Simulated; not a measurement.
# Offsets and T(E) for NaMgF3/KMgF3, part 2 of 2

Wanted: offsets, T(E) and decay with thickness for NaMgF3/KMgF3. The lead is NaMgF3 perovskite(001) and the layer set into it KMgF3 perovskite(001), on a common net of side 3.93 Å (+0.0 % and -3.0 % against typed lattice constants near PBE's). Layer spacings come from each crystal relaxed along the normal on that net, and the joins take the mean spacing. The first steps treat the bulk crystals alone. r2SCAN has lattice constants of its own, so the true strain differs.

r2SCAN DFT, plane waves, PAW files (the session's first sound run).

So far, slowest decay in the lead, at its filling level (Å⁻¹): step 6 (transmission through the layer, stack NaMgF3 10 / KMgF3 2 …) 0.555.

The structure was built from a prototype and need not be the compound's stable phase.

## 8. Transmission through the layer, stack NaMgF3 10 / KMgF3 6, barrier thickness 12 Å

System of this step: NaMgF3 (10) / KMgF3 (6). The cell holds 40 atoms: 24 F, 8 Mg, 5 Na and 3 K. Cell: a = 3.930 Å, b = 3.930 Å, c = 31.375 Å, α = 90.0°, β = 90.0°, γ = 90.0°. Regions: 0: NaMgF3, 25 atoms (15 F, 5 Mg and 5 Na); 1: KMgF3, 15 atoms (9 F, 3 Mg and 3 K). The structure's axis is c.

input.yaml

```yaml
crystal:
  lattice:
    - [3.93, 0.0, 0.0]
    - [0.0, 3.93, 0.0]
    - [0.0, 0.0, 31.375285635]
  atoms:
    - { symbol: F, position: [0.5, 0.0, 0.0] }
    - { symbol: F, position: [0.0, 0.5, 0.0] }
    - { symbol: Mg, position: [0.5, 0.5, 0.0] }
    - { symbol: F, position: [0.5, 0.5, 0.0616565284] }
    - { symbol: Na, position: [0.0, 0.0, 0.0616565284] }
    - { symbol: F, position: [0.5, 0.0, 0.1233130569] }
    - { symbol: F, position: [0.0, 0.5, 0.1233130569] }
    - { symbol: Mg, position: [0.5, 0.5, 0.1233130569] }
[... 28 atom lines left out ...]
    - { symbol: F, position: [0.0, 0.5, 0.8733130569] }
    - { symbol: Mg, position: [0.5, 0.5, 0.8733130569] }
    - { symbol: F, position: [0.5, 0.5, 0.9372188428] }
    - { symbol: K, position: [0.0, 0.0, 0.9372188428] }
kpoints:
  mp_grid: { grid: [6, 6, 1] }
scf:
  occupations: { method: fixed }
  max_iter: 120
hamiltonian:
  xc: r2scan
output:
  eigenvalues: true
  transmission:
    leads: [[10, 15]]
    kpoints: [[0.0, 0.0], [0.5, 0.5]]
    e_range: [-1.5, 9.0]
    de: 0.13
  write_potential: true
  write_density: true
  volumetric_format: npy
```

The run is started by

```bash
> dft run input.yaml --threads 4 --pin off --max-ram 20480MiB --backend cpu --events-out ev --progress --plain --runs-dir out
```

Run time: 94 s. Hardware: 4 threads of Arm Neoverse V1, shared host; peak memory 3.4 GiB.

One spin. Transmission, mean over the listed wavevectors against energy, zero at the highest filled level on the SCF mesh:

energy (eV), transmission, mean over the listed wavevectors and a bar:
```
    -1.50       1.17 ##############
    -1.37       1.67 ####################
    -1.11       0.50 ######
    -0.72       2.53 ##############################
    -0.46       1.52 ##################
    -0.07       0.90 ###########
     0.06       0.00 
     0.32       0.00 
     0.71       0.00 
     0.97       0.00 
     1.36       0.00 
     1.75       0.00 
     2.14       0.00 
     2.40       0.00 
     2.79       0.00 
     3.18       0.00 
     3.57       0.00 
     3.83       0.00 
     4.22       0.00 
     4.61       0.00 
     5.00       0.00 
     5.26       0.00 
     5.65       0.00 
     6.04       0.00 
     6.43       0.00 
     6.69       0.00 
     7.08       0.00 
     7.47       0.00 
     7.86       0.00 
     8.12       0.01 
     8.51       0.07 #
     8.90       0.50 ######
```

At the listed wavevectors the lead's channels close after -0.07 eV and open again at +7.08 eV (grid energies). At +7.28 eV, 0.2 eV over the upper of these grid energies, the mean transmission is 2.2e-4, and at -0.27 eV it is 0.99. In the worse lead the potential repeats within 3.9 meV, which the program lets pass.

## 9. T(E) of the stack, stack NaMgF3 10 / KMgF3 8, barrier thickness 16.01 Å

System of this step: NaMgF3 (10) / KMgF3 (8). The cell holds 45 atoms: 27 F, 9 Mg, 5 Na and 4 K. Cell: a = 3.930 Å, b = 3.930 Å, c = 35.385 Å, α = 90.0°, β = 90.0°, γ = 90.0°. Regions: 0: NaMgF3, 25 atoms (15 F, 5 Mg and 5 Na); 1: KMgF3, 20 atoms (12 F, 4 Mg and 4 K). The structure's axis is c.

input.yaml

```yaml
crystal:
  lattice:
    - [3.93, 0.0, 0.0]
    - [0.0, 3.93, 0.0]
    - [0.0, 0.0, 35.385410209]
  atoms:
    - { symbol: F, position: [0.5, 0.0, 0.0] }
    - { symbol: F, position: [0.0, 0.5, 0.0] }
    - { symbol: Mg, position: [0.5, 0.5, 0.0] }
    - { symbol: F, position: [0.5, 0.5, 0.0546691752] }
    - { symbol: Na, position: [0.0, 0.0, 0.0546691752] }
    - { symbol: F, position: [0.5, 0.0, 0.1093383505] }
    - { symbol: F, position: [0.0, 0.5, 0.1093383505] }
    - { symbol: Mg, position: [0.5, 0.5, 0.1093383505] }
[... 33 atom lines left out ...]
    - { symbol: F, position: [0.0, 0.5, 0.8876701159] }
    - { symbol: Mg, position: [0.5, 0.5, 0.8876701159] }
    - { symbol: F, position: [0.5, 0.5, 0.9443336469] }
    - { symbol: K, position: [0.0, 0.0, 0.9443336469] }
kpoints:
  mp_grid: { grid: [6, 6, 1] }
scf:
  occupations: { method: fixed }
  max_iter: 120
hamiltonian:
  xc: r2scan
output:
  eigenvalues: true
  dos: { projected: true, e_range: [-5, 7], de: 0.05 }
  transmission:
    leads: [[10, 15]]
    kpoints: [[0.0, 0.0], [0.5, 0.5]]
    e_range: [-1.5, 9.0]
    de: 0.13
  write_potential: true
  write_density: true
  volumetric_format: npy
checkpoint:
  write: b8.run
  compress: false
  write_wavefunctions: false
```

Wall time 2 min (4 threads); peak memory 4.1 GiB; 7.8 min of CPU time.

At the listed wavevectors the lead's channels close after -0.07 eV and open again at +7.08 eV (grid energies). At +7.28 eV, 0.2 eV over the upper of these grid energies, the mean transmission is 1.1e-5, and at -0.27 eV it is 1.00. In the worse lead the potential repeats within 3.8 meV, which the program lets pass.

## 10. Side by side

Times are for 4 threads of Arm Neoverse V1, shared host. Results by setting:

```csv
no.,barrier thickness (Å),potential step in the lower lead (meV),time,memory (GiB)
1,3.97,4.2,53 s,2.2
2,7.99,4,71 s,2.7
3,12,3.9,94 s,3.4
4,16.01,3.8,2 min,4.1
```

The runs together. Table of transmission, mean over the listed wavevectors by energy, zero at the highest filled level on the SCF mesh:

```csv
energy (eV),3.97,7.99,12,16.01
-1.50,1.26,1.81,1.17,1.53
-1.11,0.508,0.498,0.500,0.496
-0.72,2.76,2.55,2.53,2.57
-0.20,0.992,0.996,0.999,0.991
0.06,0,0,0,0
0.19,0,0,0,0
0.58,0,0,0,0
0.97,0,0,0,0
1.36,0,0,0,0
1.88,0,0,0,0
2.27,0,0,0,0
2.66,0,0,0,0
3.05,0,0,0,0
3.44,0,0,0,0
3.96,0,0,0,0
4.35,0,0,0,0
4.74,0,0,0,0
5.13,0,0,0,0
5.52,0,0,0,0
6.04,0,0,0,0
6.43,0,0,0,0
6.82,0,0,0,0
7.21,0.0603,0.00285,1.4e-4,6.6e-6
7.60,0.126,0.0109,8.8e-4,6.7e-5
8.12,0.184,0.0377,0.00781,0.00154
8.51,0.217,0.0955,0.0675,0.0629
8.90,0.244,0.250,0.499,0.243
```

## 11. Aligning the bands

This step: Band offsets by the line-up of averaged potentials, r2SCAN DFT, plane waves, PAW files.

The middles of both crystals in the thickest stack are taken as bulk-like. The averaged potential there ties each bulk run's band edges to one scale.

align.yaml

```yaml
offset:
  left: { bulk: { run: NaMgF3.run }, window: [5.493, 11.953], period: 3.869 }
  right:
    bulk: { run: KMgF3.run }
    window: [23.713, 29.048]
    period: 4.0101
  interface: { run: b8.run, axis: 3 }
```

The run is started by

```bash
> dft align-bands align.yaml -- --threads 4 --pin off
```

It took 0.1 s on 4 threads.

This step gave:

```
valence-band offset                            : -0.02630 eV
conduction-band offset                         : 1.431 eV
line-up of the mean potentials                 : -0.4927 eV
climb of the potential across the left window  : 9.80e-4 eV
climb of the potential across the right window : 8.03e-4 eV
```

The valence offset is -0.03 eV. Inside the windows the averaged potential varies by 0.001 eV at most, within the program's limit of 0.03 eV. By hand: the valence edge lies -1.046 eV from the mean potential in the first crystal and -0.580 eV in the second, and the means differ by -0.493 eV across the join, so the offset is (-0.580) − (-1.046) + (-0.493) = -0.026 eV.

## 12. The alignment as a diagram

This step: Band alignment, r2SCAN DFT, plane waves, PAW files.

No new run: the edges on one scale.

Band alignment, in eV, zero at the valence edge of the left side:

```csv
,conduction bottom,valence top
NaMgF3 (r2SCAN),6.98,0.00
KMgF3 (r2SCAN),8.41,-0.03
```

## 13. Relaxation

This step: r2SCAN DFT, plane waves, PAW files.

The stack is relaxed at a fixed cell, since the spacings at the joins were only estimated. The total length stays as laid. The atoms in the middle of the lead are held.

Edit input.yaml of step 9 so:

```diff
@@ -58,16 +58,7 @@
   xc: r2scan
+relax:
+  f_tol: 0.03
+  max_steps: 40
+  constraints: [{ sites: [5, 6, 7, 8, 9, 10, 11, 12, 13, 14, 15, 16, 17, 18, 19] }]
 output:
-  eigenvalues: true
-  dos: { projected: true, e_range: [-5, 7], de: 0.05 }
-  transmission:
-    leads: [[10, 15]]
-    kpoints: [[0.0, 0.0], [0.5, 0.5]]
-    e_range: [-1.5, 9.0]
-    de: 0.13
-  write_potential: true
-  write_density: true
-  volumetric_format: npy
-checkpoint:
-  write: b8.run
-  compress: false
-  write_wavefunctions: false
+  forces: true
```

The run is started by

```bash
> dft run input.yaml --threads 4 --pin off --max-ram 20480MiB --backend cpu --events-out ev --progress --plain --runs-dir out
```

Wall time 3.5 min (4 threads); peak memory 3.7 GiB; 14 min of CPU time.

Relaxation path:

```csv
step,energy less that of the first step (eV),largest force component (eV/Å)
1,0.0000,0.2690
2,-0.0146,0.1522
3,-0.0183,0.0089
4,-0.0183,0.0090
```

The run keeps the 8 symmetry operations that it works with, so distortions that break them were not tested.

The atoms that moved most (Å):

```csv
atom,dx,dy,dz,length
F27,0.000,0.000,-0.052,0.052
F26,0.000,0.000,-0.052,0.052
K30,0.000,0.000,-0.041,0.041
F1,0.000,0.000,0.029,0.029
F2,0.000,0.000,0.029,0.029
F44,0.000,0.000,-0.029,0.029
F32,0.000,0.000,-0.028,0.028
F31,0.000,0.000,-0.028,0.028
```

This step gave:

| Quantity | Value |
| --- | --- |
| free energy | -52893.7827 eV |
| Fermi energy | 1.829 eV |

The largest force component on a free atom ends at 0.0090 eV/Å.

## 14. T(E) with relaxed joins, stack NaMgF3 10 / KMgF3 8, barrier thickness 16.01 Å

This step: r2SCAN DFT, plane waves, PAW files; ballistic transmission by layer matching, the first crystal as both leads.

T(E) again on the relaxed positions.

input.yaml

```yaml
crystal:
  lattice:
    - [3.93, 0.0, 0.0]
    - [0.0, 3.93, 0.0]
    - [0.0, 0.0, 35.385410209]
  atoms:
    - { symbol: F, position: [0.5, 0.0, 0.0008133757] }
    - { symbol: F, position: [0.0, 0.5, 0.0008133757] }
    - { symbol: Mg, position: [0.5, 0.5, -5.84053e-05] }
    - { symbol: F, position: [0.5, 0.5, 0.0547152801] }
    - { symbol: Na, position: [0.0, 0.0, 0.0549875871] }
    - { symbol: F, position: [0.5, 0.0, 0.1093383505] }
    - { symbol: F, position: [0.0, 0.5, 0.1093383505] }
    - { symbol: Mg, position: [0.5, 0.5, 0.1093383505] }
[... 33 atom lines left out ...]
    - { symbol: F, position: [0.0, 0.5, 0.8869956747] }
    - { symbol: Mg, position: [0.5, 0.5, 0.886926664] }
    - { symbol: F, position: [0.5, 0.5, 0.9435256486] }
    - { symbol: K, position: [0.0, 0.0, 0.9439349979] }
kpoints:
  mp_grid: { grid: [6, 6, 1] }
scf:
  occupations: { method: fixed }
  max_iter: 120
hamiltonian:
  xc: r2scan
output:
  eigenvalues: true
  dos: null
  transmission:
    leads: [[10, 15]]
    kpoints: [[0.0, 0.0], [0.5, 0.5]]
    e_range: [-1.5, 9.0]
    de: 0.13
  write_potential: true
  write_density: true
  volumetric_format: npy
checkpoint:
  write: relaxed.run
  compress: false
  write_wavefunctions: false
```

Run time: 1.9 min. Hardware: 4 threads; peak memory 4.1 GiB.

This step gave:

```yaml
gap_on_the_k_mesh: 7.109 eV
potential_step_in_the_lower_lead: 19 meV
```

One spin. Table of transmission, mean over the listed wavevectors by energy, zero at the highest filled level on the SCF mesh:

```csv
energy (eV),"transmission, mean over the listed wavevectors"
-1.50,1.83
-1.24,0.499
-0.98,1.33
-0.85,1.56
-0.72,1.48
-0.33,0.843
-0.07,0.00147
0.06,0
0.19,0
0.45,0
0.71,0
0.97,0
1.36,0
1.62,0
1.88,0
2.14,0
2.40,0
2.66,0
3.05,0
3.31,0
3.57,0
3.83,0
4.09,0
4.35,0
4.74,0
5.00,0
5.26,0
5.52,0
5.78,0
6.04,0
6.43,0
6.69,0
6.95,0
7.21,1.3e-5
7.47,8.9e-5
7.73,5.2e-4
8.12,0.0114
8.38,0.210
8.51,0.500
8.64,0.378
8.90,0.348
```

At the listed wavevectors the lead's channels close after -0.07 eV and open again at +7.08 eV (grid energies). At +7.28 eV, 0.2 eV over the upper of these grid energies, the mean transmission is 2.6e-5, and at -0.27 eV it is 0.49. In the worse lead the potential repeats within 19 meV, which the program lets pass.

## 15. Band offsets on the relaxed joins

This step: Band offsets by the line-up of averaged potentials, r2SCAN DFT, plane waves, PAW files.

The spacings at the joins set the interface dipole, so the alignment is repeated on the relaxed stack.

Edit align.yaml of step 11 so:

```diff
@@ -6,2 +6,2 @@
     period: 4.0101
-  interface: { run: b8.run, axis: 3 }
+  interface: { run: relaxed.run, axis: 3 }
```

The run is started by

```bash
> dft align-bands align.yaml -- --threads 4 --pin off
```

The job ended after 0.09 s (4 threads).

This step gave:

```
valence-band offset                            : -0.2029 eV
conduction-band offset                         : 1.255 eV
line-up of the mean potentials                 : -0.6693 eV
climb of the potential across the left window  : -0.001437 eV
climb of the potential across the right window : -0.01709 eV
```

The valence offset is -0.20 eV. Inside the windows the averaged potential varies by 0.017 eV at most, within the program's limit of 0.03 eV. By hand: the valence edge lies -1.046 eV from the mean potential in the first crystal and -0.580 eV in the second, and the means differ by -0.669 eV across the join, so the offset is (-0.580) − (-1.046) + (-0.669) = -0.203 eV.

## 16. The same cell, other settings

This step: r2SCAN DFT, plane waves, PAW files; ballistic transmission by layer matching, the first crystal as both leads; changed: scf.occupations.method = "gaussian", scf.occupations.width = 0.01, kpoints.mp_grid.grid = [9, 9, 1].

System of this step: NaMgF3 (10) / KMgF3 (2). The cell holds 30 atoms: 18 F, 6 Mg, 5 Na and 1 K. Cell: a = 3.930 Å, b = 3.930 Å, c = 23.355 Å, α = 90.0°, β = 90.0°, γ = 90.0°. Regions: 0: NaMgF3, 25 atoms (15 F, 5 Mg and 5 Na); 1: KMgF3, 5 atoms (3 F, 1 Mg and 1 K). The structure's axis is c.

This run repeats an earlier one, its twin (the barrier run, NaMgF3 10 / KMgF3 2), with three settings changed (kpoints.mp_grid.grid, scf.occupations.method, scf.occupations.width; files written aside). It is meant to test whether the SCF mesh is converged and how much rests on the smearing. Where the input is shown as a difference, that is against the step before, not the twin.

input.yaml

```yaml
crystal:
  lattice:
    - [3.93, 0.0, 0.0]
    - [0.0, 3.93, 0.0]
    - [0.0, 0.0, 23.355036487]
  atoms:
    - { symbol: F, position: [0.5, 0.0, 0.0] }
    - { symbol: F, position: [0.0, 0.5, 0.0] }
    - { symbol: Mg, position: [0.5, 0.5, 0.0] }
    - { symbol: F, position: [0.5, 0.5, 0.0828297225] }
    - { symbol: Na, position: [0.0, 0.0, 0.0828297225] }
    - { symbol: F, position: [0.5, 0.0, 0.165659445] }
    - { symbol: F, position: [0.0, 0.5, 0.165659445] }
    - { symbol: Mg, position: [0.5, 0.5, 0.165659445] }
[... 18 atom lines left out ...]
    - { symbol: F, position: [0.0, 0.5, 0.8298080575] }
    - { symbol: Mg, position: [0.5, 0.5, 0.8298080575] }
    - { symbol: F, position: [0.5, 0.5, 0.915659445] }
    - { symbol: K, position: [0.0, 0.0, 0.915659445] }
kpoints:
  mp_grid: { grid: [9, 9, 1] }
scf:
  occupations: { method: gaussian, width: 0.01 }
  max_iter: 120
hamiltonian:
  xc: r2scan
output:
  eigenvalues: true
  transmission:
    leads: [[10, 15]]
    kpoints: [[0.0, 0.0], [0.5, 0.5]]
    e_range: [-1.5, 9.0]
    de: 0.13
  write_potential: true
  write_density: true
  volumetric_format: npy
```

The run is started by

```bash
> dft run input.yaml --threads 4 --pin off --max-ram 20480MiB --backend cpu --events-out ev --progress --plain --runs-dir out
```

Elapsed: 73 s, on 4 threads; peak memory 2.4 GiB; 4.7 min of CPU time.

Numbers from this step:

```yaml
free_energy: -35171.7811 eV
fermi_energy: 4.921 eV
potential_step_in_the_lower_lead: 4.2 meV
```

One spin. Transmission, mean over the listed wavevectors against energy, zero at the Fermi level:

```csv
energy (eV),"transmission, mean over the listed wavevectors"
-1.50,0
-1.11,0
-0.72,0
-0.46,0
-0.07,0
0.06,0
0.32,0
0.71,0
0.97,0
1.36,0
1.75,0
2.14,0
2.40,0
2.79,0
3.18,0
3.57,0.0345
3.83,0.0899
4.22,0.145
4.61,0.186
5.00,0.218
5.26,0.237
5.65,0.260
5.91,0.268
6.04,0.268
6.43,0.180
6.69,0
7.08,0.454
7.47,0.257
7.86,0.0619
8.12,0.214
8.51,0.286
8.90,0.830
```

The transmission at the Fermi level comes to 0. At the computed energies it stays below 0.01 from -1.50 to 3.44 eV, and perhaps beyond the range computed.

## 17. What came out

| Quantity | Value |
| --- | --- |
| valence-band offset (barrier less lead) | -0.0263 eV |
| conduction-band offset (barrier less lead) | 1.43 eV |
| valence-band offset, relaxed joins | -0.203 eV |
| conduction-band offset, relaxed joins | 1.25 eV |

In words: On joins as laid the valence offset is -0.03 eV and the conduction offset +1.43 eV. One of the offsets is close to zero. Relaxing the joins moves the cell's gap from 7.10 to 7.11 eV. The offsets join the lowest edges, whatever their valley, so carriers of one wavevector can meet a higher barrier. On relaxed joins the offsets are -0.20 and +1.25 eV, of the same type. r2SCAN still narrows gaps, if less than LDA and GGA do, and that error enters the offsets. The transmission is the mean over the listed wavevectors alone, without spin-orbit coupling.

[Logs are printed without paths, hosts, clocks, repeated set-up lines and the standing remarks that a program may print on its own settings, such as how far it seeks lower states.]

[Hosts, paths, dates, database ids (printed as entryN), source tags and the programs' standing remarks are cut or masked in the printed files.]
